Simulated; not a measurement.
# Electron–phonon scattering in Pd (Fm-3m), part 2 of 3

The plan: relax Pd (Fm-3m), check its phonons, and, if the lattice is stable, compute its Eliashberg function and ρ(T).

DFT PBE, scalar-relativistic, plane waves, PAW.

So far. Step 2 (Relaxing cell and atoms): The largest force is now zero by symmetry and the largest stress component 0.029 GPa, small enough for phonons. The relaxed cell has a = 3.945 Å (conventional setting).

## Step 3: Lattice stability: q 2×2×2, k 8×8×8

Before any scattering is computed, the phonons show whether the structure is a minimum.

The input, input.yaml:

```yaml
crystal:
  lattice:
    - [0.0, 1.9723279799, 1.9723279799]
    - [1.9723279799, 0.0, 1.9723279799]
    - [1.9723279799, 1.9723279799, 0.0]
  atoms:
    - { symbol: Pd, position: [0.0, 0.0, 0.0] }
kpoints:
  mp_grid: { grid: [8, 8, 8] }
hamiltonian:
  xc: pbe
scf:
  occupations: { method: methfessel_paxton, width: 0.2 }
output:
  eigenvalues: true
phonons:
  method: dfpt
  qmesh: [2, 2, 2]
  temperatures: { t_max: 1000, t_step: 50 }
  qpath:
    path:
      - [[0.0, 0.0, 0.0], [0.5, 0.0, 0.5], [0.625, 0.25, 0.625]]
      - [[0.375, 0.375, 0.75], [0.0, 0.0, 0.0], [0.5, 0.5, 0.5], [0.5, 0.25, 0.75], [0.5, 0.0, 0.5]]
    npoints: 10
```

Command:

```
$ dft run input.yaml --threads 4 --pin off --max-ram 10240MiB --backend cpu --events-out ev --progress --plain --runs-dir out
```

Numbers of over 12 decimals in the logs are rounded to 6 here.

The log of the run:

```text
[...]
Crystal: 1 atoms, lattice volume = 15.345 Å³
Basis set: ecut = 420 eV, 307 PW (Γ), exchange–correlation on 40×40×40 points (8 copies of the dense FFT grid, shifted against one another)
Bands: 13, of which v1, the nominal top of the filled ones, is band 9 counted from 1 (8 counted from 0)
Symmetry: 48 space group operations
k-points: 29 of 512
[...]
SCF iter   1: F=—  HF=-6972.831983 eV  |F-HF|=—  |Δ(HF+E_count)|=         —  Δρ=5.75e-3  dr2=4.92e-3  ethr=1.77e-3  ⟨swp⟩=4.9  Hψ=2041  notcnv=0
[...]
SCF iter   7: F=-6972.830996 eV  HF=-6972.830996 eV  |F-HF|=0.00e0  |Δ(HF+E_count)|=    0.00e0  S|Δr|=    0.00e0  Δρ=5.01e-8  dr2=3.92e-13  ethr=1.00e-12  ⟨swp⟩=4.9  Hψ=1381  notcnv=0
SCF 1 converged in 7 iterations: F = -6972.830996 eV  dr2 = 3.92e-13
[...]
NSCF: frozen V_eff on 29 k-points
[...]
DFPT response loops at q = (0, 0, 0) (fractional): preconditioner auto → Kerker (q_TF=auto, 2.802 Å⁻¹) (partly filled bands, converged f_vac=0.000); β = 1.00, the filter's whole step (`scf.mixing.beta` (0.50) is not read by the response loops under this deck's `scf.mixing.preconditioner`; to damp them name `kerker` or `kerker_dos`, under which they read `scf.mixing.beta`, and type it under 1.00, their step now; both keys bind the ground state too); Broyden in place of MSR1
[...]
SCF converged after 7 iterations
Stability not checked: this state was not tested for a lower state beside it, because cold or Methfessel-Paxton smearing, or corrected tetrahedra, fill the levels in a way that the test cannot read (fill_not_monotonic; see scf.lower_state_search)
Free energy (F): -6972.830996 eV
[...]
Internal energy: -6972.827298 eV  (E = F + TS)
E sigma→0 (E₀):  -6972.830072 eV
Entropy (-TS):   -0.003698 eV (-3.698 meV/atom)
Fermi energy:    18.885348 eV
[...]
--- Band table (eV; the first three rows and the last of 29) ---
  k-point 0: bands = [... 5 lower, 16.1515, 16.1515, 16.1515, 17.6609, 17.6609, 35.7884, 40.2811, 40.2811]
  k-point 1: bands = [... 5 lower, 15.9936, 16.3142, 16.3142, 17.5998, 17.5998, 36.1451, 37.7003, 40.8480]
  k-point 2: bands = [... 5 lower, 16.1161, 16.4265, 16.4265, 17.8075, 17.8075, 32.9460, 36.7586, 41.7763]
  k-point 28: bands = [... 5 lower, 15.6372, 15.6372, 17.5767, 19.0971, 27.4844, 27.4844, 28.8161, 30.1009]
--- Phonons (Γ-DFPT): 1 representative perturbation + reference (Σ response iterations 3) ---
  ASR residual: 7.326e-5 → 0.000e0 eV/Å²; symmetrization residual: 9.095e-12 eV/Å²
  ASR residual per site (eV/Å²): 7.33e-5
  Γ frequencies (cm⁻¹): 0.00 0.00 0.00
--- Phonons (arbitrary-q DFPT): 3 irreducible q on the 2×2×2 mesh ---
  q = [0.0000, 0.0000, 0.0000] (star 1, of the zone-centre solve; hermiticity 5.20e-9, symmetrization 1.24e-7): -0.00 -0.00 -0.00
  q = [0.0000, 0.0000, -0.5000] (star 4, 1 solved perturbation on 150 of 512 k-point pairs; hermiticity 7.41e-9, symmetrization 3.71e-9): 104.02 104.02 217.14
  q = [0.0000, -0.5000, -0.5000] (star 3, 2 solved perturbations in 154 linear systems a pass and spin channel, the states on 95 of 512 k-point pairs; hermiticity 1.44e-8, symmetrization 7.15e-9): 136.07 136.07 204.96
  sum rule: each row above includes the acoustic sum rule's correction from the zone centre's row sums; it moved no ω² by more than (0.43 cm⁻¹)²
  mesh force constants: q→R imaginary residual 0.00e0; ASR residual 7.326e-5 → 0.000e0 eV/Å²; symmetrization residual 3.553e-15 eV/Å²
  interpolated dispersion: 62 rows × 3 modes
  density of states and harmonic sums: on the 28×28×28 q-mesh, interpolated from the force constants of a 2×2×2 supercell (no non-analytic term)
  largest difference from the sums on the solved wave vectors: F 6.74e-2 eV, S 9.97e-5 and C_V 3.23e-5 eV/K
  zero-point energy: 0.026106 eV/cell   skipped modes (ω ≤ 0): 3   left out of the sums: 4.56e-5 of the cell's modes: C_V's classical limit lies that fraction below 3 k_B per atom; for a crystal, a wire or a layer, F and S can be off by more, and a phonons.interpolated_qmesh denser along its periods is the remedy for the sampling
```

Run time: 2.1 s. Hardware: 4 threads of Arm Neoverse V2, shared host; peak memory 0.39 GiB; 6.9 s of CPU time.

This step gave:

* zero point energy: 0.02611 eV/cell
* share of imaginary modes in the plain interpolation between solved wavevectors: 0
* highest frequency, solved or plainly interpolated: 217.1 cm⁻¹
* Debye temperature (second moment): 271 K

Solved on the 2×2×2 mesh alone; all other wavevectors are interpolated. Phonon branches along the path, in cm⁻¹:

| point | branch 1 | branch 2 | branch 3 |
| --- | --- | --- | --- |
| Γ | 0 | 0 | 0 |
| halfway | 102 | 102 | 148 |
| X | 136 | 136 | 205 |
| halfway | 134 | 146 | 201 |
| U | 127 | 168 | 190 |
| jump to K | 127 | 168 | 190 |
| halfway | 78 | 117 | 164 |
| Γ | 0 | 0 | 0 |
| halfway | 74 | 74 | 154 |
| L | 104 | 104 | 217 |
| halfway | 117 | 145 | 202 |
| W | 140 | 177 | 177 |
| halfway | 138 | 150 | 198 |
| X | 136 | 136 | 205 |

The phonon branches as a text plot (rows in cm⁻¹):

```
    213 |                                       *****
    204 |           ****                       *     **       ***
    194 |         **    ***                   *        *    **
    185 |        *          ***                         *  *
    176 |                  *   *             *           **
    167 |       *        ** *   *                       *  *
    158 |               *                              *    **
    149 |      *       *     **             *         *       *
    140 |            **        * *                       ********
    131 |         *** *****                *         *  *
    122 |    **  *         *                        *  *
    113 |       *           *   * **               ****
    104 |      *             **                 ****
     95 |   *                  * *        *   **
     86 |    **                              *
     77 |                       * ***       *
     68 |  **                    *       *
     59 |                                  *
     50 |  *                      ***     *
     41 |                            *
     32 | *                         *   **
     23 | *                          *
     14 |                            *  *
      5 |*                            **
         Γ           X  U|K            Γ         L        W     X
```

Lowest modes at the softest wavevector of the mesh. Modes at q = (0.000, 0.000, 0.500):

```
mode  frequency (cm⁻¹)
   1             104.0
   2             104.0
   3             217.1
```

Displacements in mode 2 (104.0 cm⁻¹), the largest set to 1, in the home cell:
```
Pd1 0.00 1.00 1.00
```

Displacements in mode 3 (217.1 cm⁻¹), the largest set to 1, in the home cell:
```
Pd1  1.00  1.00 -1.00
```

Among the solved wavevectors the lowest mode, translations apart, is 104 cm⁻¹, so these are real on this k mesh.

## Step 4: Electron–phonon run: q 2×2×2, k 8×8×8, scattering 12×12×12

A first run on coarse meshes.

Changes to input.yaml since step 3:

```diff
@@ -24 +24,6 @@
     npoints: 10
+  electrical_resistivity:
+    mesh: [12, 12, 12]
+    temperatures: [20.0, 50.0, 80.0, 100.0, 150.0, 200.0, 273.0, 300.0, 400.0, 500.0, 600.0, 800.0]
+  superconductivity: { mesh: [12, 12, 12], eliashberg_equations: false }
+  electron_occupations: "off"
```

The log of the run:

```text
[...]
Crystal: 1 atoms, lattice volume = 15.345 Å³
Basis set: ecut = 420 eV, 307 PW (Γ), exchange–correlation on 40×40×40 points (8 copies of the dense FFT grid, shifted against one another)
Bands: 13, of which v1, the nominal top of the filled ones, is band 9 counted from 1 (8 counted from 0)
Symmetry: 48 space group operations
k-points: 29 of 512
[...]
SCF iter   1: F=—  HF=-6972.831983 eV  |F-HF|=—  |Δ(HF+E_count)|=         —  Δρ=5.75e-3  dr2=4.92e-3  ethr=1.77e-3  ⟨swp⟩=4.9  Hψ=2041  notcnv=0
[...]
SCF iter   7: F=-6972.830996 eV  HF=-6972.830996 eV  |F-HF|=0.00e0  |Δ(HF+E_count)|=    0.00e0  S|Δr|=    0.00e0  Δρ=5.01e-8  dr2=3.92e-13  ethr=1.00e-12  ⟨swp⟩=4.9  Hψ=1381  notcnv=0
SCF 1 converged in 7 iterations: F = -6972.830996 eV  dr2 = 3.92e-13
[...]
SCF iter   1: F=—  HF=-6972.831983 eV  |F-HF|=—  |Δ(HF+E_count)|=         —  Δρ=5.75e-3  dr2=4.92e-3  ethr=1.77e-3  ⟨swp⟩=4.9  Hψ=2041  notcnv=0
[...]
SCF iter   7: F=-6972.830996 eV  HF=-6972.830996 eV  |F-HF|=9.09e-13  |Δ(HF+E_count)|=    0.00e0  S|Δr|=    0.00e0  Δρ=5.06e-8  dr2=3.97e-13  ethr=1.00e-12  ⟨swp⟩=2.0  Hψ=757  notcnv=0
SCF 2 converged in 7 iterations: F = -6972.830996 eV  dr2 = 3.97e-13
[...]
SCF converged after 7 iterations
[...]
Free energy (F): -6972.830996 eV
[...]
Internal energy: -6972.827298 eV  (E = F + TS)
E sigma→0 (E₀):  -6972.830072 eV
Entropy (-TS):   -0.003698 eV (-3.698 meV/atom)
Fermi energy:    18.885348 eV
[...]
--- Band table (eV; the first three rows and the last of 29) ---
  k-point 0: bands = [... 5 lower, 16.1515, 16.1515, 16.1515, 17.6609, 17.6609, 35.7884, 40.2811, 40.2811]
  k-point 1: bands = [... 5 lower, 15.9936, 16.3142, 16.3142, 17.5998, 17.5998, 36.1451, 37.7003, 40.8480]
  k-point 2: bands = [... 5 lower, 16.1161, 16.4265, 16.4265, 17.8075, 17.8075, 32.9460, 36.7586, 41.7763]
  k-point 28: bands = [... 5 lower, 15.6372, 15.6372, 17.5767, 19.0971, 27.4844, 27.4844, 28.8161, 30.1009]
[...]
ASR residual: 3.524e-5 → 0.000e0 eV/Å²; symmetrization residual: 9.095e-12 eV/Å²
  ASR residual per site (eV/Å²): 3.52e-5
  Γ frequencies (cm⁻¹): 0.00 0.00 0.00
--- Phonons (arbitrary-q DFPT): 3 irreducible q on the 2×2×2 mesh ---
[...]
interpolated dispersion: 62 rows × 3 modes
[...]
--- Electrical resistivity: potentials and phonons of a 2×2×2 supercell ---
  scattering by harmonic phonons alone, with no dipole-dipole term; scattering by other electrons, impurities, surfaces and spin disorder is left out, and so is spin–orbit coupling
  the resistivity is that of a variational response, whose dependence on the energy is improved iteratively
  at the Fermi level of each mesh (of a tensor a third of its trace):
           mesh   spin    states/(eV spin)  plasma energy (eV)         λ      λ_tr    ħω_log (meV)
       12×12×12                     1.4131              7.1540    0.4227    0.5830          13.763
          6×6×6                     1.2316              6.2777    0.3212    0.5952          14.686
          3×3×3                     0.8063              7.9076    0.5356    0.9087          16.351
  resistivity on the deck's mesh, µΩ·cm:
     T (K)       trace/3  mesh converged            xx            yy            zz    lowest order   relaxation time
     20.00     1.3162e-2              no     1.3162e-2     1.3162e-2     1.3162e-2       3.8228e-2         1.4614e-2
     50.00     6.2267e-1              no     6.2267e-1     6.2267e-1     6.2267e-1       9.0044e-1         6.1326e-1
     80.00      1.9854e0              no      1.9854e0      1.9854e0      1.9854e0        2.4126e0          1.9081e0
    100.00      2.9623e0              no      2.9623e0      2.9623e0      2.9623e0        3.4591e0          2.8350e0
    150.00      5.2579e0              no      5.2579e0      5.2579e0      5.2579e0        5.9679e0          5.0207e0
    200.00      7.3529e0              no      7.3529e0      7.3529e0      7.3529e0        8.3355e0          7.0218e0
    273.00      1.0172e1              no      1.0172e1      1.0172e1      1.0172e1        1.1639e1          9.7225e0
    300.00      1.1157e1              no      1.1157e1      1.1157e1      1.1157e1        1.2829e1          1.0669e1
    400.00      1.4539e1              no      1.4539e1      1.4539e1      1.4539e1        1.7105e1          1.3935e1
    500.00      1.7396e1              no      1.7396e1      1.7396e1      1.7396e1        2.1176e1          1.6743e1
    600.00      1.9656e1              no      1.9656e1      1.9656e1      1.9656e1        2.5032e1          1.9028e1
    800.00      2.2332e1              no      2.2332e1      2.2332e1      2.2332e1        3.2106e1          2.1993e1
  mean free path at 20 K (of a tensor a third of its trace): 9802 nm by what each carries, 3374 by the Fermi surface alone
[...]
Hall coefficient in a weak field at 50 K (a third of the trace): -5.363e-11 m³/C (as a tensor it moves by 47.8 % between the two finest meshes); by each state's relaxation time: -4.871e-11 m³/C; by a constant relaxation time: -1.363e-10 m³/C
[...]
the resistivity times a path that all electrons share, by the Fermi surface of the deck's mesh alone (a third of the trace): 4.441e-16 Ω·m²
  not converged in the mesh (λ; λ_tr; the resistivity at 20 K by 35.34 %; the resistivity at 50 K by 26.49 %; the resistivity at 80 K by 26.82 %; the resistivity at 100 K by 28.01 %; the resistivity at 150 K by 31.64 %; the resistivity at 200 K by 35.40 %; the resistivity at 273 K by 39.31 %; the resistivity at 300 K by 39.97 %; the resistivity at 400 K by 40.55 %; the resistivity at 500 K by 38.63 %; the resistivity [...]
  vibrations of 8 cells: unjudged by the run; compare a larger repeat
  the changes of the potential over all sites missed a rigid shift's by 0.00 % (the site terms' by 0.32 %)
  between the force constants' wavevectors the phonons are obtained by Fourier interpolation alone: phonons.electron_occupations is off
--- Superconductivity: potentials and phonons of a 2×2×2 supercell ---
  pairing by harmonic phonons, in the closed forms alone; spin fluctuations are left out, and so is spin–orbit coupling
           mesh         λ    ħω_log (meV)  μ* declared at (meV)
       12×12×12    0.4227          13.763               15.310
          6×6×6    0.3212          14.686               15.855
          3×3×3    0.5356          16.351               17.588
  λ by the species' shares of the modes' patterns: Pd 0.4227
  transition temperature on the deck's mesh (K), isotropic and anisotropic, restricted to the Fermi surface (FSR) and over the full bandwidth (FBW), and the last with the density of states resolved in a narrower window:
        μ*   McMillan   Allen–Dynes      iso. FSR      iso. FBW    aniso. FSR    aniso. FBW  narrow window
      0.08      1.340         1.364             -             -             -             -              -
      0.10      0.906         0.921             -             -             -             -              -
      0.12      0.569         0.578             -             -             -             -              -
      0.13      0.436         0.443             -             -             -             -              -
      0.14      0.325         0.330             -             -             -             -              -
      0.16      0.164         0.166             -             -             -             -              -
      0.20      0.022         0.023             -             -             -             -              -
  not judged without the Eliashberg equations: between neighbouring meshes, the two finest first, λ moves by 24.03 % and 66.76 %
  vibrations of 8 cells: unjudged by the run; compare a larger repeat
[...]
```

Run time: 19 s. Hardware: 4 threads; peak memory 0.51 GiB.

This step gave:

- resistivity at 300 K: 11.16 μΩ cm
- coupling constant λ: 0.4227
- density of states at the Fermi level: 1.413 states/eV a spin and cell
- log mean phonon energy ħω_log: 13.76 meV
- transport coupling constant λ_tr: 0.583, 0.583, 0.583 (xx, yy, zz)
- Drude plasma energy: 7.154, 7.154, 7.154 eV (xx, yy, zz)
- resistivity times mean free path: 4.441, 4.441, 4.441 × 10⁻¹⁶ Ω m² (xx, yy, zz)
- second-moment phonon energy ħω₂: 15.31 meV
- coupling λ by branch: 0.22, 0.131, 0.071 (branches by rank of frequency)

The Eliashberg function α²F by phonon energy; read off at these points:

| phonon energy (meV) | α²F | α²F tr |
| --- | --- | --- |
| 1.0 | 0 | 0 |
| 2.0 | 2.0e-4 | 2.0e-4 |
| 3.0 | 0.00121 | 0.00123 |
| 4.0 | 0.00542 | 0.00537 |
| 5.0 | 0.0109 | 0.00990 |
| 6.0 | 0.0194 | 0.0169 |
| 7.0 | 0.0330 | 0.0285 |
| 8.0 | 0.0514 | 0.0451 |
| 9.0 | 0.0714 | 0.0617 |
| 10.0 | 0.0984 | 0.0863 |
| 11.0 | 0.129 | 0.117 |
| 12.0 | 0.183 | 0.181 |
| 13.0 | 0.286 | 0.343 |
| 14.0 | 0.322 | 0.448 |
| 15.0 | 0.332 | 0.507 |
| 16.0 | 0.325 | 0.513 |
| 16.5 | 0.349 | 0.561 |
| 17.0 | 0.222 | 0.343 |
| 18.0 | 0.152 | 0.265 |
| 19.0 | 0.145 | 0.263 |
| 20.0 | 0.126 | 0.232 |
| 21.0 | 0.106 | 0.198 |
| 22.0 | 0.0459 | 0.0729 |
| 23.0 | 0.132 | 0.259 |
| 23.7 | 0.210 | 0.432 |
| 24.0 | 0.206 | 0.422 |
| 25.0 | 0.0733 | 0.142 |
| 26.0 | 0.0230 | 0.0372 |

By its own test the run is not converged in the mesh. λ = 0.423 and 11.2 μΩ cm at 300 K. The run's own test puts 40 % between its two finest meshes on the component of the resistivity at 300 K that moves most, so it is not converged. By the run's own test λ moves by 24 % between its two finest scattering meshes.

## Step 5: Coupling and resistivity: q 3×3×3, k 9×9×9, scattering 16×16×16

The next rung changes the q mesh, which sets the reach of the force constants and couplings; the k mesh of the density and its response; the scattering mesh, which samples the Fermi surface; the phonon self-energy between the q points, now taken in.

input.yaml, the sections that differ from step 4:

```yaml
kpoints:
  mp_grid: { grid: [9, 9, 9] }
phonons:
  method: dfpt
  qmesh: [3, 3, 3]
  temperatures: { t_max: 1000, t_step: 50 }
  qpath:
    path:
      - [[0.0, 0.0, 0.0], [0.5, 0.0, 0.5], [0.625, 0.25, 0.625]]
      - [[0.375, 0.375, 0.75], [0.0, 0.0, 0.0], [0.5, 0.5, 0.5], [0.5, 0.25, 0.75], [0.5, 0.0, 0.5]]
    npoints: 10
  electrical_resistivity:
    mesh: [16, 16, 16]
    temperatures: [20.0, 50.0, 80.0, 100.0, 150.0, 200.0, 273.0, 300.0, 400.0, 500.0, 600.0, 800.0]
  superconductivity: { mesh: [16, 16, 16] }
# crystal, hamiltonian, scf, output: as in step 4
```

The log of the run:

```text
[...]
Crystal: 1 atoms, lattice volume = 15.345 Å³
Basis set: ecut = 420 eV, 307 PW (Γ), exchange–correlation on 40×40×40 points (8 copies of the dense FFT grid, shifted against one another)
Bands: 13, of which v1, the nominal top of the filled ones, is band 9 counted from 1 (8 counted from 0)
Symmetry: 48 space group operations
k-points: 35 of 729
[...]
gaps at the Fermi level over the full bandwidth under μ* = 0.1, 0.101 K: 0.019 to 0.169 meV
[...]
not converged in the mesh (λ, the transition temperature): between neighbouring meshes, the two finest first, λ moves by 3.54 % and 68.82 % and the anisotropic transition temperature over the full bandwidth at μ* = 0.13 by 44.15 % and (not known); converged means that the two finest part by at most 2.00 % and 5.00 %
  vibrations of 27 cells: unjudged by the run; compare a larger repeat
[...]
[key lines of the parts left out:]
SCF converged after 8 iterations
Free energy (F): -6972.852709 eV
Fermi energy:    18.728198 eV
```

The job ended after 60 s (4 threads; peak memory 1.6 GiB; 3.7 min of CPU time).

This step gave:

| Item | Value |
| --- | --- |
| zero point energy | 0.02638 eV/cell |
| highest frequency, solved or plainly interpolated | 212.6 cm⁻¹ |
| Debye temperature (second moment) | 273 K |
| resistivity at 300 K | 8.964 μΩ cm |
| coupling constant λ | 0.3399 |
| density of states at the Fermi level | 1.388 states/eV a spin and cell |
| log mean phonon energy ħω_log | 13.15 meV |
| transport coupling constant λ_tr | 0.4543, 0.4543, 0.4543 (xx, yy, zz) |
| Drude plasma energy | 7.146, 7.146, 7.146 eV (xx, yy, zz) |
| resistivity times mean free path | 4.364, 4.364, 4.364 × 10⁻¹⁶ Ω m² (xx, yy, zz) |
| second-moment phonon energy ħω₂ | 15.05 meV |
| coupling λ by branch | 0.191, 0.104, 0.0444 (branches by rank of frequency) |

By its own test the run is not converged in the mesh. λ = 0.340 and 8.96 μΩ cm at 300 K, against 0.423 and 11.2 in the run with q 2×2×2, k 8×8×8, scattering 12×12×12 (-19.6 % and -19.7 %).

[end of part 2 of 3]

[Logs are printed without paths, hosts, clocks, repeated set-up lines and the standing remarks that a program may print on its own settings, such as how far it seeks lower states.]

[Hosts, paths, dates, database ids (printed as entryN), source tags and the programs' standing remarks are cut or masked in the printed files.]
